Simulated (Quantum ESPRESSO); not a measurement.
# Bands by layer and vacuum level of the (110) face of bcc Mo (4-atom slab)

Wanted: the bands by layer, the work function or ionisation potential, and valence spectra of the (110) face of bcc Mo (4-atom slab).

Main program and level: Quantum ESPRESSO 7.5; DFT, PBEsol, plane waves, ultrasoft GBRV pseudopotentials, scalar-relativistic.

Report form: the programs' logs are mostly left out.

## Step 1: Starting point

The cell holds 4 atoms: 4 Mo. Cell: a = 3.147 Å, b = 2.725 Å, c = 20.676 Å, α = 90.0°, β = 90.0°, γ = 54.7°. It derives from Mo. How the cell was made: stoichiometric; both faces alike; layers: 4. Regions: L1, 1 atom (1 Mo); L2, 1 atom (1 Mo); L3, 1 atom (1 Mo); rest, 1 atom (1 Mo). Vacuum lies along c.

## Step 2: Relaxing the atoms

Levels and vacuum steps follow bond lengths, so the atoms are relaxed first. 2 atoms are held to stand for the bulk.

The input, relax.in:

```
&control
  calculation = 'relax'
  prefix = 'pes'
  outdir = './tmp'
  pseudo_dir = './pp'
  tprnfor = .true.
  nstep = 45
  forc_conv_thr = 0.00117
/
&system
  ibrav = 0
  nat = 4
  ntyp = 1
  ecutwfc = 40.0
  ecutrho = 200.0
  occupations = 'smearing'
  nbnd = 36
  smearing = 'fd'
  degauss = 0.00367
/
&electrons
  conv_thr = 2.4e-08
  mixing_beta = 0.3
  electron_maxstep = 120
  mixing_mode = 'local-TF'
/
&ions
/
ATOMIC_SPECIES
Mo 95.9500 mo_pbesol_v1.uspp.F.UPF
CELL_PARAMETERS angstrom
 3.147000000 0.000000000 0.000000000
 1.573500000 2.225265040 0.000000000
 0.000000000 0.000000000 20.675795121
ATOMIC_POSITIONS crystal
Mo 0.000000000 0.000000000 0.661439864
Mo 0.500000000 0.000000000 0.553813288 0 0 0
Mo 0.000000000 0.000000000 0.446186712 0 0 0
Mo 0.500000000 0.000000000 0.338560136
K_POINTS automatic
14 14 1 0 0 0
```

Started as:

```
$ OMP_NUM_THREADS=1 mpirun -n 4 pw.x -nk 4 -in relax.in > relax.out
```

The job ended after 13 min (4 MPI ranks of Intel Xeon at 2.50GHz (Skylake/Cascade Lake), shared host; 50 min of CPU time).

The steps of the relaxation:

```csv
step,energy less that of the first step (eV),largest force (eV/Å)
1,0.0000,0.8389
2,-0.0272,0.7383
3,-0.0531,0.6220
4,-0.0832,0.4309
5,-0.1067,0.1179
6,-0.1086,0.0548
7,-0.1086,0.0548
```

The atoms that moved most (Å):

```csv
atom,dx,dy,dz,length
Mo1,0.000,0.000,-0.124,0.124
Mo4,0.000,0.000,0.124,0.124
```

The relaxed structure:

```cif
data_structure
_symmetry_space_group_name_H-M 'P 1'
_symmetry_Int_Tables_number 1
_cell_length_a 3.1470
_cell_length_b 2.7254
_cell_length_c 20.6758
_cell_angle_alpha 90.000
_cell_angle_beta 90.000
_cell_angle_gamma 54.736
_cell_volume 144.79
loop_
_atom_site_label
_atom_site_type_symbol
_atom_site_fract_x
_atom_site_fract_y
_atom_site_fract_z
_atom_site_occupancy
Mo1 Mo 0.00000 0.00000 0.65546 1
Mo2 Mo 0.50000 0.00000 0.55381 1
Mo3 Mo 0.00000 0.00000 0.44619 1
Mo4 Mo 0.50000 0.00000 0.34454 1
```

This step gave:

```yaml
free_energy: -7580.5091 eV
fermi_energy: 6.609 eV
```

The relaxation ends 27 meV an atom lower, with a reported largest force of 0.055 eV/Å.

## Step 3: Self-consistent run

The self-consistent run comes first.

The input, scf.in:

```
&control
  calculation = 'scf'
  prefix = 'pes'
  outdir = './tmp'
  pseudo_dir = './pp'
  tprnfor = .true.
/
&system
  ibrav = 0
  nat = 4
  ntyp = 1
  ecutwfc = 40.0
  ecutrho = 200.0
  occupations = 'smearing'
  nbnd = 36
  smearing = 'fd'
  degauss = 0.00367
/
&electrons
  conv_thr = 2.4e-08
  mixing_beta = 0.3
  electron_maxstep = 120
  mixing_mode = 'local-TF'
/
ATOMIC_SPECIES
Mo 95.9500 mo_pbesol_v1.uspp.F.UPF
CELL_PARAMETERS angstrom
 3.146999920 0.000000000 0.000000000
 1.573499960 2.225265680 0.000000000
 0.000000000 0.000000000 20.675795800
ATOMIC_POSITIONS crystal
Mo 0.000000000 0.000000000 0.655462350
Mo 0.500000000 0.000000000 0.553813290
Mo 0.000000000 0.000000000 0.446186710
Mo 0.500000000 0.000000000 0.344537650
K_POINTS automatic
16 16 1 0 0 0
```

Started as:

```
$ OMP_NUM_THREADS=1 mpirun -n 4 pw.x -nk 4 -in scf.in > scf.out
```

It took 3.3 min on 4 MPI ranks.

This step gave:

| Item | Value |
| --- | --- |
| free energy | -7580.5263 eV |
| Fermi energy | 6.610 eV |

## Step 4: Planar potential and vacuum level

pp.x writes the bare plus Hartree potential and average.x takes its planar mean, whose flat part in the vacuum is the vacuum level.

The input, pp.in:

```
&inputpp
  prefix = 'pes'
  outdir = './tmp'
  filplot = 'v.dat'
  plot_num = 11
/
```

The input, average.in:

```
1
v.dat
1.0
400
3
3.779
```

Started as:

```
$ OMP_NUM_THREADS=1 pp.x -in pp.in > pp.out
$ OMP_NUM_THREADS=1 average.x < average.in > average.out
```

Elapsed: 5 s, on 1 MPI rank.

Numbers from this step:

- work function, upper face: 4.703 eV
- work function, lower face: 4.703 eV

From the Fermi level. The planar mean, electrostatic potential by z:

```csv
z (Å),"planar mean, electrostatic potential (eV)"
0.0,4.70
0.5,4.70
1.0,4.70
1.5,4.70
2.0,4.70
2.5,4.70
3.0,4.70
3.5,4.69
4.0,4.66
4.5,4.57
5.0,4.27
5.5,3.32
6.0,0.339
6.5,-10.9
7.0,-32.7
7.5,-22.8
8.0,-4.37
8.5,-7.77
9.0,-30.0
9.5,-27.9
10.0,-6.14
10.5,-3.06
11.0,-19.3
11.5,-34.4
12.0,-14.6
12.5,-3.30
13.0,-14.2
13.5,-33.9
14.0,-19.1
14.5,-1.88
15.0,2.63
15.5,4.06
16.0,4.50
16.5,4.64
17.0,4.68
17.5,4.70
18.0,4.70
18.5,4.70
19.0,4.70
19.5,4.70
20.0,4.70
20.5,4.70
```

## Step 5: Projected DOS and spectra

projwfc.x splits the states by atom and shell, which the spectra need, since each shell has its own cross section.

The input, projwfc.in:

```
&projwfc
  prefix = 'pes'
  outdir = './tmp'
  filpdos = 'pes'
  ngauss = 0
  degauss = 0.01102
  DeltaE = 0.05
  Emin = -23.39
  Emax = 18.61
/
```

Started as:

```
$ OMP_NUM_THREADS=1 mpirun -n 4 projwfc.x -in projwfc.in > projwfc.out
```

Run time: 6.5 s. Hardware: 4 MPI ranks.

This step gave:

| Quantity | Value |
| --- | --- |
| zero of energy | Fermi level |
| share of occupied states in no projected shell | 0.0028 of the occupied states in the window |
| DOS at the Fermi level | 3.644 states/eV/cell |

The DOS has structure finer than the step of the table below, so its rows give means over 0.5 eV, whole bins alone (the curve runs from -8.67 to 1.33 eV). Peaks (eV: height): total -3.87: 6.25, -3.17: 6.53, -1.57: 6.14; Mo 4d -3.87: 4.88, -3.17: 6.08, -1.57: 5; Mo 5p -4.67: 0.611, -3.87: 0.794, -1.57: 0.900, 0.33: 0.749; Mo 5s -4.77: 0.676, -3.97: 0.613, -1.57: 0.214.

The DOS by E, zero at the Fermi level; means over each step; values in states/eV/cell:

```csv
E (eV),total,Mo 4d,Mo 5p,Mo 5s
-7.5,2.9e-5,0,2.6e-6,2.6e-5
-7.0,0.0603,4.1e-4,0.00859,0.0513
-6.5,0.220,0.00248,0.0532,0.164
-6.0,0.267,0.0107,0.0948,0.162
-5.5,0.735,0.284,0.190,0.261
-5.0,3.15,2.14,0.439,0.562
-4.5,4.02,2.89,0.566,0.560
-4.0,5.41,4.19,0.672,0.533
-3.5,4.95,4.28,0.439,0.222
-3.0,5.56,5.16,0.321,0.0706
-2.5,4.85,4.34,0.395,0.0954
-2.0,4.92,4.21,0.577,0.123
-1.5,5.38,4.34,0.827,0.194
-1.0,3.71,2.90,0.646,0.145
-0.5,3.04,2.32,0.586,0.114
0.0,3.65,2.86,0.647,0.119
0.5,4.69,3.97,0.591,0.0908
1.0,5.60,4.97,0.514,0.0798
```

Sums over each group's atoms; a table of it gives point samples, which can step over narrow peaks. DOS of the group against E, zero at the Fermi level; 7 of 12 lines; values in states/eV:

```csv
E (eV),layer 1: Mo 4d,other layers: Mo 4d,layer 2: Mo 4d,layer 3: Mo 4d,layer 1: Mo 5p,other layers: Mo 5p,layer 2: Mo 5p
-7.5,0,0,0,0,0,0,0
-7.0,1.8e-5,1.8e-5,1.1e-4,1.1e-4,0.00156,0.00156,0.00101
-6.5,5.4e-4,5.4e-4,7.6e-4,7.6e-4,0.0125,0.0125,0.0159
-6.0,0.00208,0.00208,0.00286,0.00286,0.0174,0.0174,0.0307
-5.5,0.0216,0.0216,0.0847,0.0847,0.0270,0.0270,0.0661
-5.0,0.274,0.274,0.887,0.887,0.0722,0.0722,0.145
-4.5,0.403,0.403,1.06,1.06,0.113,0.113,0.174
-4.0,1.06,1.06,1.14,1.14,0.161,0.161,0.192
-3.5,0.830,0.830,1.17,1.17,0.0859,0.0859,0.119
-3.0,1.04,1.04,1.59,1.59,0.0469,0.0469,0.115
-2.5,1.25,1.25,0.962,0.962,0.0576,0.0576,0.145
-2.0,1.16,1.16,0.902,0.902,0.0744,0.0744,0.208
-1.5,1.46,1.46,0.775,0.775,0.186,0.186,0.239
-1.0,0.944,0.944,0.472,0.472,0.197,0.197,0.121
-0.5,0.789,0.789,0.336,0.336,0.247,0.247,0.0459
0.0,0.930,0.930,0.509,0.509,0.271,0.271,0.0583
0.5,1.13,1.13,0.854,0.854,0.220,0.220,0.0689
1.0,1.20,1.20,1.32,1.32,0.197,0.197,0.0764
```

This run's widths, added to any smearing of the DOS itself: Gaussian 0.45 eV, Lorentzian 0.2 eV. The intensity by binding energy, zero at the Fermi level; values in % of the maximum within 13 eV:

```csv
binding energy (eV),21.2 eV,60 eV,1253.6 eV,1486.7 eV,8047.8 eV
-1.0,1.89,2.09,1.87,1.87,1.79
-0.5,4.73,5.29,4.68,4.69,4.43
0.0,28.4,31.9,28.0,28.0,26.3
0.5,50.1,57.2,49.3,49.4,47.3
1.0,63.7,72.4,62.7,62.8,59.9
1.5,86.2,96.4,85.0,85.1,78.8
2.0,88.6,96.0,87.5,87.5,76.1
2.5,90.0,96.1,88.8,88.7,73.6
3.0,98.5,99.5,98.3,98.2,80.1
3.5,89.5,90.3,90.4,90.6,86.2
4.0,81.1,83.3,83.2,83.8,99.2
4.5,58.9,56.8,62.4,63.1,88.3
5.0,40.3,37.8,43.8,44.5,72.1
5.5,11.8,11.3,13.7,14.1,32.6
6.0,3.03,3.18,4.12,4.37,17.1
6.5,1.58,1.80,2.47,2.68,13.5
7.0,1.02,1.12,1.39,1.48,5.99
7.5,0.731,0.754,0.801,0.817,1.57
8.0,0.565,0.579,0.597,0.605,0.921
8.5,0.453,0.465,0.473,0.479,0.670
```

Maxima picked by a test of local sharpness, so broad peaks and shoulders can be missing; peaks within 0.45 eV of a curve's cut are left out. Valence peaks, by row:

```csv
photon energy (eV),binding energy (eV),height (% of the maximum within 13 eV),main shell,its share (%)
21.2,3.1,100,Mo 4d,99.71
21.2,1.75,90.52,Mo 4d,99.4
60,3.1,100,Mo 4d,99.63
60,1.7,99.82,Mo 4d,99.42
1254,3.15,100,Mo 4d,98.61
1254,1.75,89.33,Mo 4d,97.52
1487,3.15,100,Mo 4d,98.34
1487,1.75,89.38,Mo 4d,97.05
8048,3.95,100,Mo 4d,57.57
8048,1.65,80.94,Mo 4d,75.15
```

Shapes are the site's partial DOS without matrix elements, which overweights lines from ligand s bands. The intensity, Mo L-beta2 by emission energy less the core level's binding energy, zero at the Fermi level; read off at these points:

emission energy less the core level's binding energy (eV), intensity, Mo L-beta2 (% of the unpolarised maximum) and a bar:
```
    -8.50        5.6 
    -8.00        6.8 
    -7.50        8.7 #
    -7.00       11.4 ##
    -6.50       15.8 ###
    -6.00       23.1 ######
    -5.50       35.3 #########
    -5.00       52.2 ###############
    -4.50       69.5 ####################
    -4.00       84.4 #########################
    -3.50       95.0 ############################
    -3.00       99.8 ##############################
    -2.87      100.0 ##############################
    -2.50       98.8 ##############################
    -2.00       94.3 ############################
    -1.50       85.8 #########################
    -1.00       72.8 #####################
    -0.50       57.7 #################
     0.00       41.6 ###########
     0.50       27.4 #######
     1.00       18.2 ####
```

Window up to 1.3 eV. Shell moments, by row:

```csv
element,shell,occupied states an atom,centre of occupied part (eV),rms width of occupied part (eV),centre up to the window's top (eV),rms width up to the window's top (eV)
Mo,5p,0.7656,-2.659,1.678,-1.976,2.015
Mo,5s,0.4142,-4.002,1.643,-3.667,1.989
Mo,4d,4.803,-2.667,1.35,-1.826,1.902
```

Recipe: projected DOS times atomic cross section and asymmetry factor (linear light, 10° from the polarisation), occupied states only, Fermi edge at 300 K, a Lorentzian width of 0.2 eV growing by 0 eV per eV of binding energy, and a resolution of 0.45 eV. Each atom is damped by exp[−depth/(λ cos θ)], θ = 60° from the normal, λ from the universal curve. Curves are cut 10 eV under the photon energy, above any shell that the free atom's threshold puts out of reach, or at the lower edge of the window: 8.7 eV at 21.2 eV, 8.7 eV at 60 eV, 8.7 eV at 1253.6 eV, 8.7 eV at 1486.7 eV and 8.7 eV at 8047.8 eV. Matrix elements of the solid and inelastic losses aren't modelled, nor non-dipole terms, which matter above 3 keV.

How the area divides among the shells (%):

```csv
shell,21.2 eV,60 eV,1253.6 eV,1486.7 eV,8047.8 eV
Mo 5p,0.6,0.1,1.4,1.6,6.5
Mo 5s,0.1,0.9,2.4,2.8,30.0
Mo 4d,99.4,98.9,96.2,95.5,63.5
```

Cross sections used, in Mb an electron:

```csv
shell,21.2 eV,60 eV,1253.6 eV,1486.7 eV,8047.8 eV
Mo 5p,0.086,0.0054,1.1e-4,7.5e-5,1.2e-6
Mo 5s,0.022,0.023,2.9e-4,2.2e-4,7.6e-6
Mo 4d,5.0,0.24,0.0014,8.4e-4,2.5e-6
```

At the Fermi level the DOS is 3.64 states/eV a cell, and on the broadened curves Mo 4d holds 78 % of the total there.

(Continued in part 2 of 2.)

[Logs are printed without paths, hosts, clocks, repeated set-up lines and the standing remarks that a program may print on its own settings, such as how far it seeks lower states.]

[Hosts, paths, dates, database ids (printed as entryN), source tags and the programs' standing remarks are cut or masked in the printed files.]

[Maps of the electrostatic potential energy from the unnamed code leave out the sawtooth potential of an applied field or a dipole correction, so their vacuum need not be flat; work functions include it.]
